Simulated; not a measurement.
# Rock-salt CaO, displaced supercell (64 atoms) in motion, part 2 of 2

How do the atoms of rock-salt CaO, displaced supercell (64 atoms) move, and what local order do they keep?

Kohn-Sham DFT, LDA, PAW (set soft_2), plane waves.

The cell: 32 Ca and 32 O. The Brillouin zone is sampled at Γ only, in a cell whose shortest periodic width is 10 Å.

So far. Step 3 (Dynamics at 300 K): Over the second half of 610 fs the temperature averages 309 K with swings of 26 K r.m.s. The conserved energy stays within 0.021 meV/atom, peak to peak. From first frame to last O has the largest mean square displacement, 0.020 Å² at the end; the farthest move is 0.30 Å. Over this window the atoms only vibrate about their places. The run spans 0.61 ps, too short for its means to be equilibrium values.

### 4. Structure statistics late in the run

The g(r) is a mean over the second half; what follows it is taken at the last frame.

Bonds before and after, by the cutoffs listed below:

| pair | bonds before | bonds after | mean before (Å) | mean after (Å) | spread before (Å) | spread after (Å) |
| --- | --- | --- | --- | --- | --- | --- |
| Ca-O | 192 | 192 | 2.407 | 2.408 | 0.061 | 0.085 |

Density 3.34 g/cm³, 13.92 Å³ an atom.

Mean of 14 frames. Pair distribution functions g(r), in bins of 0.1 Å:

| r (Å) | total | Ca-Ca | Ca-O | O-O |
| --- | --- | --- | --- | --- |
| 2.05 | 0.00 | 0.00 | 0.00 | 0.00 |
| 2.15 | 0.14 | 0.00 | 0.27 | 0.00 |
| 2.25 | 1.57 | 0.00 | 3.14 | 0.00 |
| 2.35 | 4.21 | 0.00 | 8.41 | 0.00 |
| 2.45 | 3.74 | 0.00 | 7.47 | 0.00 |
| 2.55 | 1.55 | 0.00 | 3.10 | 0.00 |
| 2.65 | 0.29 | 0.00 | 0.58 | 0.00 |
| 2.75 | 0.02 | 0.00 | 0.04 | 0.00 |
| 2.85 | 0.00 | 0.00 | 0.00 | 0.00 |
| 2.95 | 0.00 | 0.00 | 0.00 | 0.00 |
| 3.05 | 0.01 | 0.02 | 0.00 | 0.00 |
| 3.15 | 0.13 | 0.30 | 0.00 | 0.21 |
| 3.25 | 1.42 | 2.86 | 0.00 | 2.82 |
| 3.35 | 4.28 | 8.46 | 0.00 | 8.65 |
| 3.45 | 4.08 | 8.12 | 0.00 | 8.19 |
| 3.55 | 1.42 | 2.84 | 0.00 | 2.83 |
| 3.65 | 0.16 | 0.36 | 0.00 | 0.28 |
| 3.75 | 0.01 | 0.02 | 0.00 | 0.01 |
| 3.85 | 0.02 | 0.00 | 0.05 | 0.00 |
| 3.95 | 0.27 | 0.00 | 0.55 | 0.00 |
| 4.05 | 1.05 | 0.00 | 2.10 | 0.00 |
| 4.15 | 1.94 | 0.00 | 3.89 | 0.00 |
| 4.25 | 1.34 | 0.00 | 2.68 | 0.00 |
| 4.35 | 0.42 | 0.00 | 0.85 | 0.00 |
| 4.45 | 0.05 | 0.00 | 0.10 | 0.00 |
| 4.55 | 0.04 | 0.06 | 0.01 | 0.07 |
| 4.65 | 0.33 | 0.68 | 0.00 | 0.64 |
| 4.75 | 0.95 | 1.89 | 0.00 | 1.92 |
| 4.85 | 1.09 | 2.18 | 0.00 | 2.18 |
| 4.95 | 0.41 | 0.80 | 0.00 | 0.85 |
| 5.05 | 0.08 | 0.14 | 0.04 | 0.09 |
| 5.15 | 0.36 | 0.00 | 0.71 | 0.00 |
| 5.25 | 1.72 | 0.00 | 3.44 | 0.00 |
| 5.35 | 3.32 | 0.00 | 6.64 | 0.00 |
| 5.45 | 2.73 | 0.00 | 5.45 | 0.00 |
| 5.55 | 0.93 | 0.03 | 1.84 | 0.02 |
| 5.65 | 0.33 | 0.41 | 0.25 | 0.41 |
| 5.75 | 1.17 | 2.31 | 0.01 | 2.37 |
| 5.85 | 2.74 | 5.57 | 0.00 | 5.40 |
| 5.95 | 2.50 | 4.91 | 0.00 | 5.11 |
| 6.05 | 0.89 | 1.81 | 0.00 | 1.76 |
| 6.15 | 0.13 | 0.28 | 0.00 | 0.23 |
| 6.25 | 0.01 | 0.01 | 0.00 | 0.02 |
| 6.35 | 0.00 | 0.00 | 0.00 | 0.00 |

Bonds by pair of elements; cutoffs follow the first minimum of g(r), held within bounds set by covalent radii, and pairs that aren't listed don't count as bonded:

| pair A-B | cutoff (Å) | bonds | mean length (Å) | spread (Å) | shortest (Å) | B about A | A about B |
| --- | --- | --- | --- | --- | --- | --- | --- |
| Ca-O | 3.02 | 192 | 2.41 | 0.085 | 2.17 | 6 | 6 |

How many atoms have how many bonded neighbours:

| element | mean | 6 |
| --- | --- | --- |
| Ca | 6 | 32 |
| O | 6 | 32 |

Bond angles (no mean is given where the spread exceeds 20°):

| angle | count | mean (°) | spread (°) |
| --- | --- | --- | --- |
| Ca-O-Ca | 480 | - | - |
| O-Ca-O | 480 | - | - |

For some of the pairs, g(r) has its first main peak near 3.41 Å (Ca-Ca), 2.39 Å (Ca-O) and 3.39 Å (O-O). Counting bonds as in the table, all Ca atoms have 6 and all O atoms have 6 bonded neighbours.

### 5. Single point at the last frame

The last frame is solved again with fuller output, to read the electronic structure of a thermally displaced geometry.

File input.yaml:

```yaml
crystal:
  lattice:
    - [9.622, 0.0, 0.0]
    - [0.0, 9.622, 0.0]
    - [0.0, 0.0, 9.622]
  atoms:
    - { symbol: Ca, position: [0.98955, 0.00265, 0.00513] }
    - { symbol: O, position: [0.25348, 0.9908, 0.00329] }
    - { symbol: Ca, position: [0.00484, 0.24232, 0.24611] }
    - { symbol: O, position: [0.26222, 0.26313, 0.25572] }
    [... 54 atom lines left out ...]
    - { symbol: Ca, position: [0.49998, 0.75202, 0.75511] }
    - { symbol: O, position: [0.74468, 0.75994, 0.74818] }
    - { symbol: Ca, position: [0.7375, 0.50679, 0.74066] }
    - { symbol: O, position: [0.50213, 0.50453, 0.74993] }
    - { symbol: Ca, position: [0.75607, 0.7521, 0.48848] }
    - { symbol: O, position: [0.50167, 0.75325, 0.49418] }
kpoints:
  mp_grid: { grid: [1, 1, 1] }
hamiltonian:
  xc: lda
scf:
  occupations: { method: fixed }
output:
  forces: true
  stress: true
  populations: true
  dos:
    method: { smearing: { sigma: 0.1 } }
    de: 0.1
    projected: { site_lists: { Ca: [Ca], O: [O] } }
  eigenvalues: true
  write_density: true
  write_potential: true
  volumetric_format: npy
```

Command:

```bash
dft run input.yaml --threads 4 --pin off --max-ram 8192MiB --backend cpu --events-out ev --progress --plain --runs-dir out
```

Numbers of over 12 decimals in the logs are rounded to 6 here.

The log of the run:

```text
[...]
Crystal: 64 atoms, lattice volume = 890.833 Å³
Basis set: ecut = 420 eV, 17365 PW (Γ)
Bands: 320, of which v1, the nominal top of the filled ones, is band 256 counted from 1 (255 counted from 0)
Symmetry: 1 space group operations
[...]
k-points: 1
[...]
SCF iter   1: F=—  HF=-74606.545851 eV  |F-HF|=—  |Δ(HF+E_count)|=         —  Δρ=1.38e-2  dr2=1.61e0  ethr=1.77e-3  ⟨swp⟩=4.0  Hψ=1051  notcnv=0  defer=59
[...]
SCF iter   9: F=-74606.142840 eV  HF=-74606.142840 eV  |F-HF|=1.63e-9  |Δ(HF+E_count)|=   3.72e-8  Δρ=1.86e-6  dr2=2.05e-8  ethr=1.95e-11  ⟨swp⟩=27.0  Hψ=2893  notcnv=0
SCF 1 converged in 9 iterations: F = -74606.142840 eV  dr2 = 2.05e-8
[...]
SCF converged after 9 iterations
Free energy (F): -74606.142840 eV
[...]
Internal energy: -74606.142840 eV  (E = F + TS)
E sigma→0 (E₀):  -74606.142840 eV
Fermi energy:    7.400297 eV
[...]
--- Forces (eV/Å), atoms counted from 1 ---
  atom   1  Ca     0.62525547    -0.43680641    -0.14439898
  atom   2  O     -0.21181377     0.46072145     0.09385126
  atom   3  Ca    -0.34532755     0.50668354     0.45444712
  atom   4  O     -1.22090777    -0.69295322    -0.00000306
  atom   5  Ca    -0.46626851    -0.41821280    -0.15563937
  atom   6  O      0.28822202    -0.43302110    -0.06562116
  atom   7  Ca     1.06660924     0.43614730     0.00954247
  atom   8  O     -0.14821899     0.03189693    -1.10131389
  atom   9  Ca    -0.14099727    -0.36356209     0.30733070
  atom  10  O     -0.41978071     0.00528053    -0.79020010
  atom  11  Ca     0.05145352    -0.11897706     0.08337036
  atom  12  O     -0.64548240     0.28252714     0.19286327
  atom  13  Ca     0.19445135    -0.25820410     0.20339133
  atom  14  O     -0.16319664     0.38765644    -0.07311373
[...]
atom  63  Ca    -0.44001061    -0.14192825     0.17442932
  atom  64  O      0.10883986    -0.27443903     0.18557605
  max |Σ_I F_I| component: 2.95e-5 eV/Å
--- Stress (GPa, compression-positive) ---
       -5.375529      -0.004956      -0.040041
       -0.004956      -5.241210       0.029835
       -0.040041       0.029835      -4.872432
  P = ⅓ Tr σ = -5.1631 GPa (-51.631 kbar)
--- Band table (eV) ---
[...]
--- Löwdin populations: 64 sites ---
  site symbol       q [e]
     0     Ca      8.3585
     1      O      7.3079
     2     Ca      8.3525
[...]
63      O      7.3047
  spilling = 0.020584 (of n_electrons = 512.000000)
```

Run time: 8.8 s. Hardware: 4 threads of Arm Neoverse V2, shared host; peak memory 1.1 GiB.

Numbers from this run:

| Quantity | Value |
| --- | --- |
| free energy | -74606.1428 eV |
| free energy per atom | -1165.7210 eV/atom |
| SCF cycles | 9 |
| pressure | -5.163 GPa |
| r.m.s. force component | 0.4219 eV/Å |
| longest force | 1.63 eV/Å |
| Fermi energy | 7.4 eV |
| gap (highest filled to lowest empty level) | 3.334 eV |
| spilling of the projection | 0.02058 |

Length of the force by element:

| element | coordination | atoms | mean length of the force (eV/Å) | spread | least | most |
| --- | --- | --- | --- | --- | --- | --- |
| Ca | all | 32 | 0.710 | 0.308 | 0.154 | 1.63 |
| O | all | 32 | 0.615 | 0.301 | 0.0952 | 1.40 |

States in the cell by windows of 1 eV, zero at the Fermi level; the larger projections on atomic orbitals stand beside the total:

| from (eV) | to (eV) | total | O p | Ca s |
| --- | --- | --- | --- | --- |
| -10 | -4 | 0.0 | 0.0 | 0.0 |
| -4 | -3 | 0.3 | 0.2 | 0.1 |
| -3 | -2 | 32.4 | 25.6 | 5.1 |
| -2 | -1 | 99.4 | 89.7 | 1.9 |
| -1 | 0 | 58.7 | 55.4 | 0.1 |
| 0 | 1 | 1.2 | 1.2 | 0.0 |
| 1 | 3 | 0.0 | 0.0 | 0.0 |
| 3 | 4 | 6.0 | 0.0 | 0.0 |
| 4 | 5 | 14.0 | 0.1 | 1.4 |

With fixed occupations the program's Fermi level is the highest filled level; weight inside the gap is the broadening of levels at its edges.

Between -26 and -10 eV lie 256 more states.

The stored curve holds about 448 of the 512 electrons; the rest, give or take the few that broadening carries across the Fermi level, lie in deeper levels below its range.

The levels nearest the highest filled one (over half full), pooled over k-points and spins:

| level less the highest filled one (eV) | occupation |
| --- | --- |
| -0.254 | 2 |
| -0.251 | 2 |
| -0.240 | 2 |
| -0.0532 | 2 |
| -0.0172 | 2 |
| 0 | 2 |
| 3.33 | 0 |
| 3.35 | 0 |
| 3.36 | 0 |
| 4.29 | 0 |
| 4.32 | 0 |
| 4.36 | 0 |

Electrostatic potential energy in the ac plane at fractional y = 0.000, with atoms of Ca and O within 0.2 Å of it. With pseudopotentials it is smooth inside the atoms' cores, unlike the true potential.

Values in eV, 13 rows by 16 columns, each cell a mean:
```
-28   1  11  -4 -14   8   6 -19 -31  -5   9  -6 -10   9   1 -28
  7  10  10   7   6   9  11   9   7  10  10   6   5   9   9   7
-19   9   3 -27 -36  -5  10 -10 -17   8   3 -27 -36  -6   9 -13
-25   8   2 -34 -44  -9   9 -18 -26   6   1 -35 -45  -9   9 -18
  9  11   9   3   1   8  11  10  10  11   9   2   0   7  11  10
-19   0  10  -2 -14   7   8  -8 -18  -1  10   3  -5  10   7 -10
-53 -16   9 -14 -34   1   3 -35 -52 -18   8 -19 -37   1   3 -38
-16   1  10  10   7  11   8  -7 -16   0   9   6   1  10   8  -7
  3  11   8  -2  -9   2  10   5   1  10   6  -9 -13   3  10   6
-34   6   4 -33 -53 -20   7 -23 -36   2   0 -42 -51 -11   9 -25
 -4  11   7 -13 -26  -6   9   3  -3  10   6 -12 -18   1  10   0
 -1   8  11   9   6  10   9   1  -3   5  10   8   7  10   7  -2
-43  -4  10 -16 -30   4   3 -34 -48 -13   8 -23 -31   5  -4 -44
```
Columns run along a (9.6 Å; values clipped at the 3rd and 97th percentile), rows up along c (9.6 Å). Atoms in or near the plane, at fractional coordinates: Ca at (0.99, 0.01), O at (0.25, 0.00), Ca at (0.26, 0.25), O at (0.00, 0.25), Ca at (0.01, 0.49), O at (0.26, 0.51), Ca at (0.25, 0.75), O at (0.00, 0.75), Ca at (0.51, 0.01), O at (0.75, 0.01), Ca at (0.75, 0.26), O at (0.50, 0.25), Ca at (0.51, 0.49), O at (0.76, 0.50) and more.

Valence density in the ac plane at fractional y = 0.000, with atoms of Ca and O within 0.2 Å of it. It is the smooth field of the valence electrons, not physical close to the nuclei.

Ten even steps from '_' (0.1 e/Å³) to '@' (7.1 e/Å³), each cell a mean:
```
**--______..++**::______--****::____..==**--______--**
..__________....__________....__________..__________..
______________________________________________________
________________________________________..____________
==::______::====::______::==--..____..--++--..____..--
@@==..____==%%%%==..__..++@@##::____::**@@##::____::##
**--______--**##--______--**++..____..++##++..____..++
..__________::::..________....________..::..________..
______________________________________________________
____________....______________________________________
==::______..==++::______..----..______..--::________::
%%**::____::##@@==..____==##%%==____..==@@##::____::**
%%++..____..==++::______==####==____..==##++..____::**
--::__________..________..----..______..::..________::
______________________________________________________
________________________________________..____________
==..______..--==::______::====..____..==++==..____..--
@@==______::##%%**..____==@@%%::____::**@@##::____::##
**--______::**##++..____--**++..____..==##++..____..++
..__________::::..________....________..::..________..
______________________________________________________
..________________________....______________________..
++::______..--==..______::++++::____..--++--______::++
%%==..____::%%%%==____..==%%%%==____..**@@**..__..==%%
```
Columns run along a (9.6 Å), rows up along c (9.6 Å). Atoms in or near the plane, at fractional coordinates: Ca at (0.99, 0.01), O at (0.25, 0.00), Ca at (0.26, 0.25), O at (0.00, 0.25), Ca at (0.01, 0.49), O at (0.26, 0.51), Ca at (0.25, 0.75), O at (0.00, 0.75), Ca at (0.51, 0.01), O at (0.75, 0.01), Ca at (0.75, 0.26), O at (0.50, 0.25), Ca at (0.51, 0.49), O at (0.76, 0.50) and more.

The surroundings of Ca35, which bears the longest force, nearest first, numbered as they follow in the input and with coordinates relative to it.

| atom | x | y | z | distance (Å) | bonds | Fx | Fy | Fz (eV/Å) |
| --- | --- | --- | --- | --- | --- | --- | --- | --- |
| Ca35 | 0.00 | 0.00 | 0.00 | 0.00 | 6 | 1.25 | -0.24 | -1.02 |
| O4 | -2.17 | 0.07 | -0.06 | 2.17 | 6 | -1.22 | -0.69 | 0.00 |
| O54 | 0.24 | 2.27 | -0.12 | 2.29 | 6 | -0.54 | 0.52 | 0.26 |
| O48 | 0.15 | -0.20 | 2.31 | 2.32 | 6 | 0.02 | 0.78 | 0.20 |
| O40 | 0.02 | -0.05 | -2.32 | 2.32 | 6 | 0.55 | -0.23 | -0.92 |
| O38 | 0.14 | -2.45 | -0.07 | 2.45 | 6 | -0.10 | -0.27 | -0.29 |
| O36 | 2.58 | -0.10 | -0.11 | 2.58 | 6 | 0.12 | 0.00 | 0.07 |
| Ca15 | -2.29 | -0.15 | 2.26 | 3.22 | 6 | 0.48 | 0.36 | 0.58 |
| Ca57 | 0.21 | 2.33 | 2.27 | 3.26 | 6 | -0.51 | 0.39 | -0.16 |
| Ca5 | -2.17 | -2.48 | -0.15 | 3.30 | 6 | -0.47 | -0.42 | -0.16 |
| Ca41 | 0.21 | -2.46 | 2.20 | 3.31 | 6 | -0.42 | -0.47 | 0.82 |
| Ca21 | -2.31 | 2.38 | 0.02 | 3.32 | 6 | 0.32 | 0.17 | -0.81 |
| Ca49 | 0.23 | 2.35 | -2.44 | 3.40 | 6 | -0.95 | -0.57 | -0.23 |

The column of bonds counts only the pairs Ca-O within 3.02 Å; other neighbours, such as metal atoms beside each other in a compound, aren't counted, and periodic images can show an atom twice.

### 6. Outcome

```
mean temperature, second half                                : 309 K
temperature swing, second half                               : 26.4 K
slope of the conserved energy against time, by least squares : 0.0187 meV/atom/ps
free energy per atom                                         : -1165.7210 eV/atom
density                                                      : 3.345 g/cm³
pressure                                                     : -5.163 GPa
r.m.s. force component                                       : 0.4219 eV/Å
gap (highest filled to lowest empty level)             : 3.334 eV
wall time of the 3 DFT runs                                  : 25 min
```

**Reading.** Over the second half of 610 fs the temperature averages 309 K with swings of 26 K r.m.s. The conserved energy stays within 0.021 meV/atom, peak to peak. The run spans 0.61 ps, too short for its means to be equilibrium values. Counting bonds as in the table, all Ca atoms have 6 and all O atoms have 6 bonded neighbours. The highest filled and lowest empty levels differ by 3.33 eV at Γ alone; the mesh holds the band edges only if they fold onto it, so the gap at this level can be narrower or closed, while local or semilocal functionals tend to narrow gaps against experiment.

What to keep in mind: The pressure of -5.2 GPa is that of one thermal frame at a volume set beforehand, without the kinetic term.

[Logs are printed without paths, hosts, clocks, repeated set-up lines and the standing remarks that a program may print on its own settings, such as how far it seeks lower states.]

[Hosts, paths, dates, database ids (printed as entryN), source tags and the programs' standing remarks are cut or masked in the printed files.]
